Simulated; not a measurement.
# Simulated STM of Y2NS2 MXene, 2 layers, AA

What would an STM show on Y2NS2 MXene, 2 layers, AA at several biases?

Calculated with an electronic-structure code; plane-wave DFT, PBE-D4, built-in PAW, in the first sound run; inputs show where later runs differ.

**1. The structure**

The cell holds 10 atoms: 4 S, 4 Y and 2 N. Its edges and angles: a = 3.406 Å, b = 3.406 Å, c = 63.222 Å, α = 90.0°, β = 90.0°, γ = 120.0°. Vacuum lies along c.

Structure file:

```xyz
10
Lattice="3.4063 0.0000 0.0000 -1.7031 2.9499 0.0000 0.0000 0.0000 63.2221" Properties=species:S:1:pos:R:3
S     0.0000    1.9666   23.5500
Y     1.7031    0.9833   25.4865
N     0.0000    0.0000   26.8305
Y     0.0000    1.9666   28.1745
S     1.7031    0.9833   30.1111
S     0.0000    1.9666   33.1111
Y     1.7031    0.9833   35.0476
N     0.0000    0.0000   36.3916
Y     0.0000    1.9666   37.7356
S     1.7031    0.9833   39.6721
```

**2. Relaxation**

The starting cell is a guess, so the in-plane lattice and the atoms are relaxed first, with the slab cut off from its images along the normal.

Input file input.yaml:

```yaml
crystal:
  lattice:
    - [3.40626, 0.0, 0.0]
    - [-1.70313, 2.9499076919, 0.0]
    - [0.0, 0.0, 63.2221108536]
  atoms:
    - { symbol: S, position: [0.3333333333, 0.6666666667, 0.3724962625] }
    - { symbol: "Y", position: [0.6666666667, 0.3333333333, 0.4031265], spin: 1.0 }
    - { symbol: "N", position: [0.0, 0.0, 0.424385193] }
    - { symbol: "Y", position: [0.3333333333, 0.6666666667, 0.445643886], spin: 1.0 }
    - { symbol: S, position: [0.6666666667, 0.3333333333, 0.4762741234] }
    - { symbol: S, position: [0.3333333333, 0.6666666667, 0.5237258766] }
    - { symbol: "Y", position: [0.6666666667, 0.3333333333, 0.554356114], spin: 1.0 }
    - { symbol: "N", position: [0.0, 0.0, 0.575614807] }
    - { symbol: "Y", position: [0.3333333333, 0.6666666667, 0.5968735], spin: 1.0 }
    - { symbol: S, position: [0.6666666667, 0.3333333333, 0.6275037375] }
  periodic: [true, true, false]
magnetization:
  spin_polarized: true
kpoints:
  mp_grid: { grid: [9, 9, 1] }
hamiltonian:
  xc: pbe
  dispersion: d4
scf:
  occupations: { method: fermi_dirac, width: 0.05 }
  convergence: { dr2_threshold: 1.0e-09 }
relax:
  f_tol: 0.015
  max_steps: 90
  cell: {}
output:
  write_potential: true
  write_density: true
  volumetric_format: npy
```

Launch:

```sh
dft run input.yaml --threads 4 --pin off --max-ram 6144MiB --backend cpu --events-out ev --progress --plain --runs-dir out
```

Numbers of over 12 decimals in the logs are rounded to 6 here.

The log of the run:

```text
Warning: relax.cell: scf.convergence.dr2_threshold = 1e-9 eV is looser than the 1.46549203972e-10 eV advised for a relaxation that steers and ends on the stress (1e-10 eV for each atom of the cell: 10, times the square of relax.cell.stress_2d_tol = 0.05 N/m over 26.1 Å (the atoms' height at the walk's start and 5 Å past either face), 1.914e-2 GPa, over a crystal's default 0.05). What an SCF threshold leaves in a stress goes as its square root, and in the free energy as the threshold itself, and one threshold admits the most on a small cell: [figures from the program's tests cut] Set scf.convergence.dr2_threshold to 1.46549203972e-10 eV or tighter. [rest of the remark cut]
Engine: dft, aarch64-unknown-linux-gnu
Pseudopotentials: kind: paw
Pseudopotential: S, paw, valence charge 6, recommended cutoff 420 eV (normal), S.paw
Pseudopotential: Y, paw, valence charge 11, recommended cutoff 420 eV (normal), Y.paw
Pseudopotential: N, paw, valence charge 5, recommended cutoff 420 eV (normal), N.paw
Functional definition: PBE
  parameter kappa = 0.804
  parameter beta = 0.066725
  exchange = pbe_x(kappa = kappa, mu = beta*pi^2/3)
  correlation = pbe_c(beta = beta)
Crystal: 10 atoms, lattice volume = 635.265 Å³
Basis set: ecut = 420 eV, 12439 PW (Γ), exchange–correlation on 48×48×864 points (8 copies of the dense FFT grid, shifted against one another)
Bands: 51, of which v1, the nominal top of the filled ones, is band 39 counted from 1 (38 counted from 0)
Symmetry: 12 space group operations
Space group: P-3m1 (ITA 164), of the structure as read, at distance tolerance 8.6e-5 Å
Magnetic group: BNS 164.85 (UNI 1315), of the structure as read, at distance tolerance 8.6e-5 Å
k-points: 12 of 81
Non-local potential: S, projectors of the file, l = 0: 2, l = 1: 2, l = 2: 2
Non-local potential: Y, projectors of the file, l = 0: 3, l = 1: 2, l = 2: 2, l = 3: 1
Non-local potential: N, projectors of the file, l = 0: 2, l = 1: 2, l = 2: 1
PAW form: soft (Blöchl's): semilocal exchange-correlation on the pseudo side does not see the compensation charge
PAW one-centre angular grid: S, 110 points (default); XC on 64 Gauss nodes
PAW one-centre angular grid: Y, 590 points (default); XC on 64 Gauss nodes
PAW one-centre angular grid: N, 110 points (default); XC on 64 Gauss nodes
Initial density: superposition of atomic densities (neutral atoms: chi_scale 0, normalization atom)
Starting moments: Σ|m| = 4 μB on 4 of 10 sites
Initial wavefunctions: pseudopotential atomic-orbital guess
Functional: x = pbe(κ = 0.804, μ = 0.219515), c = pbe(β = 0.066725)
SCF iter   1: F=—  HF=-19791.261302 eV  |F-HF|=—  |Δ(HF+E_count)|=         —  Δρ=2.70e-2 (↑2.63e-2 ↓2.70e-2)  dr2=2.91e1  dr2_m=2.93e-1  M=0.943 μB ∫|m|=1.251 μB  β_m=0.30  ethr=3.10e-3  ⟨swp⟩=12.6  Hψ=8087  notcnv=0  defer=21
Mixer restart at iter 1: flushing history
preconditioner: auto → LDOS  [metal: Δε(μ)=0.004 eV  Ē_g=8.848 eV  σ=0.050 eV  W_gap=0.02  n_scr=38 (ndim 8)  ℏωp=10.0 eV  f_vac=0.685  D(μ)=7.03/eV (n_scr^D=28)]
spin=Collinear: LDOS preconditioning applied to the charge; magnetization (m = ρ↑ − ρ↓) channel mixes plain (no charge-response kernel on spin).
SCF iter   2: F=—  HF=-19785.646094 eV  |F-HF|=—  |Δ(HF+E_count)|=    5.62e0  Δρ=9.71e-3 (↑9.71e-3 ↓9.29e-3)  dr2=2.62e0  dr2_m=1.73e-1  M=0.658 μB ∫|m|=1.009 μB  β_m=0.36  ethr=3.10e-3  ⟨swp⟩=4.8  Hψ=2775  notcnv=0  defer=94
SCF iter   3: F=—  HF=-19785.485814 eV  |F-HF|=—  |Δ(HF+E_count)|=   1.60e-1  Δρ=5.96e-3 (↑5.96e-3 ↓5.21e-3)  dr2=3.88e-1  dr2_m=6.26e-2  M=0.484 μB ∫|m|=0.781 μB  β_m=0.59  ethr=3.10e-3  ⟨swp⟩=2.9  Hψ=2268  notcnv=0  defer=112
SCF iter   4: F=—  HF=-19785.694351 eV  |F-HF|=—  |Δ(HF+E_count)|=   2.09e-1  Δρ=1.70e-3 (↑1.70e-3 ↓1.40e-3)  dr2=4.50e-2  dr2_m=5.15e-3  M=0.290 μB ∫|m|=0.443 μB  β_m=0.73  ethr=4.97e-4  ⟨swp⟩=3.5  Hψ=2843  notcnv=0  defer=112
SCF iter   5: F=—  HF=-19785.720298 eV  |F-HF|=—  |Δ(HF+E_count)|=         —  Δρ=6.09e-4 (↑3.33e-4 ↓6.09e-4)  dr2=6.48e-3  dr2_m=9.13e-4  M=0.157 μB ∫|m|=0.216 μB  β_m=0.73  ethr=5.77e-5  ⟨swp⟩=3.2  Hψ=2598  notcnv=0  defer=112
SCF iter   6: F=—  HF=-19785.721485 eV  |F-HF|=—  |Δ(HF+E_count)|=   1.19e-3  Δρ=2.69e-4 (↑2.10e-4 ↓2.69e-4)  dr2=2.64e-4  dr2_m=2.77e-4  M=0.122 μB ∫|m|=0.152 μB  β_m=0.86  ethr=8.31e-6  ⟨swp⟩=3.1  Hψ=2281  notcnv=0  defer=112
SCF iter   7: F=—  HF=-19785.722133 eV  |F-HF|=—  |Δ(HF+E_count)|=   6.48e-4  Δρ=1.18e-4 (↑1.18e-4 ↓9.58e-5)  dr2=5.85e-5  dr2_m=5.99e-5  M=0.092 μB ∫|m|=0.103 μB  β_m=0.92  ethr=3.39e-7  ⟨swp⟩=3.7  Hψ=3126  notcnv=0  defer=112
SCF iter   8: F=—  HF=-19785.722271 eV  |F-HF|=—  |Δ(HF+E_count)|=   1.38e-4  Δρ=4.58e-5 (↑4.42e-5 ↓4.58e-5)  dr2=1.55e-5  dr2_m=9.66e-6  M=0.066 μB ∫|m|=0.067 μB  β_m=0.96  ethr=7.50e-8  ⟨swp⟩=2.8  Hψ=2428  notcnv=0  defer=112
SCF iter   9: F=—  HF=-19785.722294 eV  |F-HF|=—  |Δ(HF+E_count)|=   2.32e-5  Δρ=3.63e-5 (↑3.63e-5 ↓3.11e-5)  dr2=9.15e-6  dr2_m=5.86e-6  M=0.054 μB ∫|m|=0.057 μB  β_m=0.98  ethr=1.99e-8  ⟨swp⟩=3.4  Hψ=2804  notcnv=0  defer=112
SCF iter  10: F=—  HF=-19785.722311 eV  |F-HF|=—  |Δ(HF+E_count)|=   1.71e-5  Δρ=2.61e-5 (↑2.61e-5 ↓2.33e-5)  dr2=7.47e-7  dr2_m=3.46e-6  M=0.040 μB ∫|m|=0.045 μB  β_m=0.99  ethr=1.17e-8  ⟨swp⟩=3.4  Hψ=2808  notcnv=0  defer=112
SCF iter  11: F=—  HF=-19785.722330 eV  |F-HF|=—  |Δ(HF+E_count)|=   1.83e-5  Δρ=1.62e-5 (↑1.22e-5 ↓1.62e-5)  dr2=2.63e-6  dr2_m=9.95e-7  M=0.022 μB ∫|m|=0.024 μB  β_m=1.00  ethr=9.58e-10  ⟨swp⟩=4.3  Hψ=3430  notcnv=0  defer=112
SCF iter  12: F=—  HF=-19785.722336 eV  |F-HF|=—  |Δ(HF+E_count)|=   6.27e-6  Δρ=1.12e-5 (↑1.12e-5 ↓8.76e-6)  dr2=2.37e-6  dr2_m=1.34e-7  M=0.007 μB ∫|m|=0.008 μB  β_m=0.83  ethr=9.58e-10  ⟨swp⟩=4.2  Hψ=3051  notcnv=0  defer=112
SCF iter  13: F=—  HF=-19785.722337 eV  |F-HF|=—  |Δ(HF+E_count)|=   7.90e-7  Δρ=1.77e-6 (↑1.31e-6 ↓1.77e-6)  dr2=3.90e-8  dr2_m=6.76e-9  M=0.001 μB ∫|m|=0.001 μB  β_m=0.92  ethr=9.58e-10  ⟨swp⟩=3.9  Hψ=3089  notcnv=0  defer=112
SCF iter  14: F=—  HF=-19785.722337 eV  |F-HF|=—  |Δ(HF+E_count)|=   1.47e-7  Δρ=6.46e-7 (↑6.46e-7 ↓6.39e-7)  dr2=9.37e-9  dr2_m=1.80e-9  M=0.000 μB ∫|m|=0.001 μB  β_m=0.96  ethr=5.00e-11  ⟨swp⟩=3.4  Hψ=2944  notcnv=0  defer=112
SCF iter  15: F=—  HF=-19785.722337 eV  |F-HF|=—  |Δ(HF+E_count)|=   2.00e-8  Δρ=4.67e-7 (↑4.67e-7 ↓4.46e-7)  dr2=9.88e-10  dr2_m=1.09e-9  M=0.000 μB ∫|m|=0.001 μB  β_m=0.98  ethr=1.20e-11  ⟨swp⟩=3.6  Hψ=2656  notcnv=0  defer=112
[...]
relax step  12: F+E_penalty+E_count = -19787.07053249 eV  Δ(F+E_penalty+E_count) = -7.788e-4 eV  max|allowed force component| = 5.267e-3 eV/Å  Δτ_max = 0.0219 Å  P = +0.028 N/m  Ω = 743.769 Å³  energy of the carried Pulay correction = -7.063e-4 eV  fix = [c, alpha, beta]  reactions: c +0.000 N/m  (9 SCF iters, accepted)
relax step  13: F+E_penalty+E_count = -19787.07046431 eV  Δ(F+E_penalty+E_count) = +6.818e-5 eV  max|allowed force component| = 9.242e-3 eV/Å  Δτ_max = 0.0168 Å  P = +0.031 N/m  Ω = 744.454 Å³  energy of the carried Pulay correction = -8.153e-4 eV  fix = [c, alpha, beta]  reactions: c +0.000 N/m  (8 SCF iters, accepted)
iter 1 solved again at ethr=2.70e-8 eV; its pass at ethr=3.10e-3 eV (dr2=2.11e-5 eV) is discarded
SCF iter   1: F=—  HF=-19787.070935 eV  |F-HF|=—  |Δ(HF+E_count)|=         —  Δρ=5.02e-6 (↑5.01e-6 ↓5.02e-6)  dr2=1.45e-7  dr2_m=6.94e-11  M=0.000 μB ∫|m|=0.000 μB  β_m=0.65  ethr=2.70e-8  ⟨swp⟩=7.1  Hψ=14424  notcnv=0
preconditioner: auto → LDOS  [metal: Δε(μ)=0.029 eV  Ē_g=14.016 eV  σ=0.050 eV  W_gap=0.15  n_scr=36 (ndim 8)  ℏωp=11.4 eV  f_vac=0.715  D(μ)=8.57/eV (n_scr^D=28)]
spin=Collinear: LDOS preconditioning applied to the charge; magnetization (m = ρ↑ − ρ↓) channel mixes plain (no charge-response kernel on spin).
SCF iter   2: F=—  HF=-19787.071281 eV  |F-HF|=—  |Δ(HF+E_count)|=   3.45e-4  Δρ=1.65e-6 (↑1.65e-6 ↓1.65e-6)  dr2=1.34e-8  dr2_m=4.01e-11  M=0.000 μB ∫|m|=0.000 μB  β_m=0.57  ethr=1.86e-10  ⟨swp⟩=3.9  Hψ=3442  notcnv=0
SCF iter   3: F=—  HF=-19787.071286 eV  |F-HF|=—  |Δ(HF+E_count)|=   5.06e-6  Δρ=5.17e-7 (↑5.17e-7 ↓5.01e-7)  dr2=1.86e-9  dr2_m=2.33e-11  M=0.000 μB ∫|m|=0.000 μB  β_m=0.72  ethr=1.72e-11  ⟨swp⟩=2.5  Hψ=2083  notcnv=0
SCF iter   4: F=-19787.071287 eV  HF=-19787.071287 eV  |F-HF|=7.42e-8  |Δ(HF+E_count)|=   9.07e-7  Δρ=1.38e-7 (↑1.38e-7 ↓1.18e-7)  dr2=3.86e-10  dr2_m=1.14e-11  M=0.000 μB ∫|m|=0.000 μB  ethr=1.28e-12  ⟨swp⟩=15.2  Hψ=10557  notcnv=0
the starting moments were not kept: the SCF closed with an absolute magnetisation of 3.1e-5 μB, where they sum to 4 μB in size (4 sites). That is at most 0.1 of that sum. Measured as dr2_m measures the in/out step, that magnetisation stands 7.5e-11 eV from none, at or under the dr2_threshold of 1.0e-9 eV: it is no larger than a step whose dr2_m would equal this threshold.
SCF 14 converged in 4 iterations: F = -19787.071287 eV  dr2 = 3.86e-10
relax step  14: F+E_penalty+E_count = -19787.07128658 eV  Δ(F+E_penalty+E_count) = -8.223e-4 eV  max|allowed force component| = 9.307e-3 eV/Å  Δτ_max = 0.0000 Å  P = +0.035 N/m  Ω = 744.454 Å³  fix = [c, alpha, beta]  reactions: c +0.000 N/m  stress off target by 3.51e-2 N/m on what of the cell is left free  SCF on the basis re-selected at this cell (its energy is not comparable with the rows above)  (4 SCF iters)
basis re-selected at this cell: Δ(F+E_penalty+E_count) = -8.223e-4 eV, ΔP = +0.004 N/m vs the last step (what re-selecting the basis moved, of the pressure what is left beyond the Pulay correction that the steps carried, after the strain that the cell walked since its last selection, with what the two solves' SCF thresholds leave and, on support functions, any second-order correction that the steps lacked; it is no m [...]
WARN: The input density's exchange-correlation potential varies sharply where the density is thin. Do not read a vacuum level from v_tot or v_xc, or from such a field of the output density. On a cell that repeats whose density bears no net charge and no dipole along the vacuum's axis use v_es (v_loc + v_h of the components); under efield.dipole_correction with no amplitude use v_es + v_field, which holds any external [...]
SCF converged after 4 iterations
Magnetization: 0.0000 μB (39.0000 up, 39.0000 down)
Absolute magnetization: 0.0000 μB (∫|ρ↑−ρ↓|, with the PAW one-centre terms)
Spin contamination: 0.0000 ħ² per cell (⟨S²⟩ above its minimum at these occupations)
Per-site moments (μB) at R_I (Å): [(1.4499491734313074e-7, 1.085249), (-2.7418205262649075e-8, 1.053493), (3.3327918486800562e-6, 1.040508), (-5.631016200724614e-8, 1.040508), (8.110667672658582e-6, 1.090818), (8.110667672701346e-6, 1.090818), (-5.6310162022394795e-8, 1.040508), (3.3327918486689648e-6, 1.040508), (-2.7418205265905248e-8, 1.053493), (1.4499491736299687e-7, 1.085249)]
Free energy (F): -19787.071287 eV
Harris-Foulkes:  -19787.071287 eV  (|F-HF|=7.42e-8)
Internal energy: -19787.001240 eV  (E = F + TS)
E sigma→0 (E₀):  -19787.036263 eV
Entropy (-TS):   -0.070046 eV (-7.005 meV/atom)
Fermi energy:    -7.202384 eV
--- Per-component energies (eV) ---
  E_band       = -1564.406907
  E_kinetic    = 1909.740168
  E_local      = -487643.553685  (includes V_loc(G=0)·N_el)
  E_nonlocal   = 403.716699
  E_hartree    = 242669.819101
  E_xc         = -1206.820277
  E_vxc        = -1304.940239  (∫ρ·V_xc dr)
  E_paw        = -13955.571761  (= ΣΔE_a)
  E_vpaw       = -269.008597  (= ΣTr[D̂ρ^β])
  E_aug_tail   = 0.000195  (compensation charges beyond the density's cutoff)
  E_ewald      = 238038.327086
  E_disp       = -2.658765  (pairwise vdW)
  E_smearing   = -0.070046  (= −TS)
  E_closure    = -0.000000  (closes the sum)
  Σ components = -19787.071287   (vs F -19787.071287, Δ=0.00e0)
--- Forces (eV/Å), atoms counted from 1 ---
  atom   1  S      0.00000000    -0.00000000     0.00498820
  atom   2  Y     -0.00000000     0.00000000    -0.00930690
  atom   3  N      0.00000000     0.00000000    -0.00712764
  atom   4  Y      0.00000000    -0.00000000     0.00108388
  atom   5  S      0.00000000     0.00000000     0.00895308
  atom   6  S      0.00000000    -0.00000000    -0.00895308
  atom   7  Y      0.00000000     0.00000000    -0.00108388
  atom   8  N      0.00000000    -0.00000000     0.00712764
  atom   9  Y      0.00000000    -0.00000000     0.00930690
  atom  10  S     -0.00000000     0.00000000    -0.00498820
  max |Σ_I F_I| component: 8.10e-18 eV/Å
--- 2D stress c σ (N/m, compression-positive) ---
        0.035136       0.000000       0.000000
       -0.000000       0.035136       0.000000
        0.000000       0.000000       0.000000
  P = ½ c Tr σ = 0.0351 N/m
--- Band table (eV; the first three rows and the last of 24) ---
  k-point 0 ↑: bands = [... 35 lower, -6.7692, -6.7620, -6.7620, -6.6660, -6.6660, -3.7060, -3.7060, -3.6821, ... 8 higher]
  k-point 1 ↑: bands = [... 35 lower, -7.2674, -6.9717, -6.9432, -6.8352, -6.7012, -4.0201, -3.9629, -3.4344, ... 8 higher]
  k-point 2 ↑: bands = [... 35 lower, -7.5211, -7.2224, -7.1091, -7.1007, -7.0877, -4.6626, -4.5142, -3.0219, ... 8 higher]
  k-point 11 ↓: bands = [... 35 lower, -8.1051, -7.9892, -7.9892, -7.6092, -7.6092, -3.2688, -3.2688, -3.1637, ... 8 higher]
  the weakly bound empty levels are not read free of the cell's end (no_gap_told)
--- Relaxed structure (12 steps of the walk, 12 accepted, 2 SCFs on fresh bases) ---
  F+E_penalty+E_count = -19787.07128658 eV   max|allowed force component| = 9.307e-3 eV/Å   (the final SCF, on the basis selected at the relaxed cell)
  cell:  # Å, volume = 744.4542 Å³
    - [3.687391, 0, 0]
    - [-1.843695, 3.193374, 0]
    - [0, 0, 63.2221108536]
  atoms:
    - { symbol: S, position: [0.333333, 0.666667, 0.385802] }
    - { symbol: Y, position: [0.666667, 0.333333, 0.410251] }
    - { symbol: N, position: [-1.1237854751829348e-17, 0, 0.432566] }
    - { symbol: Y, position: [0.333333, 0.666667, 0.453965] }
    - { symbol: S, position: [0.666667, 0.333333, 0.478777] }
    - { symbol: S, position: [0.333333, 0.666667, 0.521223] }
    - { symbol: Y, position: [0.666667, 0.333333, 0.546035] }
    - { symbol: N, position: [1.1237854751829346e-17, 0, 0.567434] }
    - { symbol: Y, position: [0.333333, 0.666667, 0.589749] }
    - { symbol: S, position: [0.666667, 0.333333, 0.614198] }
```

Run time: 4.1 min. Hardware: 4 threads of Arm Neoverse V1, shared host; peak memory 1.9 GiB; 16 min of CPU time.

Relaxation path:

| step | energy less that of the first step (eV) | largest force component (eV/Å) | volume (Å³) |
| --- | --- | --- | --- |
| 1 | 0.0000 | 2.0511 | 635.27 |
| 2 | -1.0169 | 0.9851 | 698.10 |
| 3 | -1.1490 | 0.6972 | 743.34 |
| 4 | -1.2614 | 0.0545 | 733.30 |
| 5 | -1.2934 | 0.1271 | 732.35 |
| 6 | -1.2999 | 0.1486 | 736.54 |
| 7 | -1.3038 | 0.0486 | 739.29 |
| 8 | -1.3041 | 0.0504 | 739.23 |
| 9 | -1.3050 | 0.0218 | 739.60 |
| 10 | -1.3054 | 0.0031 | 739.21 |
| 11* | -1.3474 | 0.0014 | 739.21 |
| 12 | -1.3482 | 0.0053 | 743.77 |
| 13 | -1.3481 | 0.0092 | 744.45 |
| 14* | -1.3489 | 0.0093 | 744.45 |

Relaxation steps marked * repeat the geometry before them on a plane-wave basis chosen anew for their cell, so energy and pressure can jump there.

Forces are held to the 12 operations that the run works with; a distortion that breaks them can't arise in this run.

| cell as run | before | after | change |
| --- | --- | --- | --- |
| a (Å) | 3.406 | 3.687 | +8.3 % |
| b (Å) | 3.406 | 3.687 | +8.3 % |

The atoms that moved most (Å, along periodic axes as changes of fractional coordinates times the final cell, across vacuum about the mean position):

| atom | dx | dy | dz | length |
| --- | --- | --- | --- | --- |
| S1 | 0.000 | 0.000 | 0.841 | 0.841 |
| S10 | 0.000 | 0.000 | -0.841 | 0.841 |
| Y7 | 0.000 | 0.000 | -0.526 | 0.526 |
| Y4 | 0.000 | 0.000 | 0.526 | 0.526 |
| N3 | 0.000 | 0.000 | 0.517 | 0.517 |
| N8 | 0.000 | 0.000 | -0.517 | 0.517 |
| Y9 | 0.000 | 0.000 | -0.450 | 0.450 |
| Y2 | 0.000 | 0.000 | 0.450 | 0.450 |

The relaxed structure:

```cif
data_structure
_symmetry_space_group_name_H-M 'P 1'
_symmetry_Int_Tables_number 1
_cell_length_a 3.6874
_cell_length_b 3.6874
_cell_length_c 63.2221
_cell_angle_alpha 90.000
_cell_angle_beta 90.000
_cell_angle_gamma 120.000
_cell_volume 744.45
loop_
_atom_site_label
_atom_site_type_symbol
_atom_site_fract_x
_atom_site_fract_y
_atom_site_fract_z
_atom_site_occupancy
S1 S 0.33333 0.66667 0.38580 1
Y2 Y 0.66667 0.33333 0.41025 1
N3 N 0.00000 0.00000 0.43257 1
Y4 Y 0.33333 0.66667 0.45397 1
S5 S 0.66667 0.33333 0.47878 1
S6 S 0.33333 0.66667 0.52122 1
Y7 Y 0.66667 0.33333 0.54603 1
N8 N 0.00000 0.00000 0.56743 1
Y9 Y 0.33333 0.66667 0.58975 1
S10 S 0.66667 0.33333 0.61420 1
```

Numbers from this step:

```yaml
energy_at_zero_smearing: -19787.0363 eV
```

The lattice constant a goes from 3.406 to 3.687 Å.

[end of part 1 of 4]

[Logs are printed without paths, hosts, clocks, repeated set-up lines and the standing remarks that a program may print on its own settings, such as how far it seeks lower states.]

[Hosts, paths, dates, database ids (printed as entryN), source tags and the programs' standing remarks are cut or masked in the printed files.]
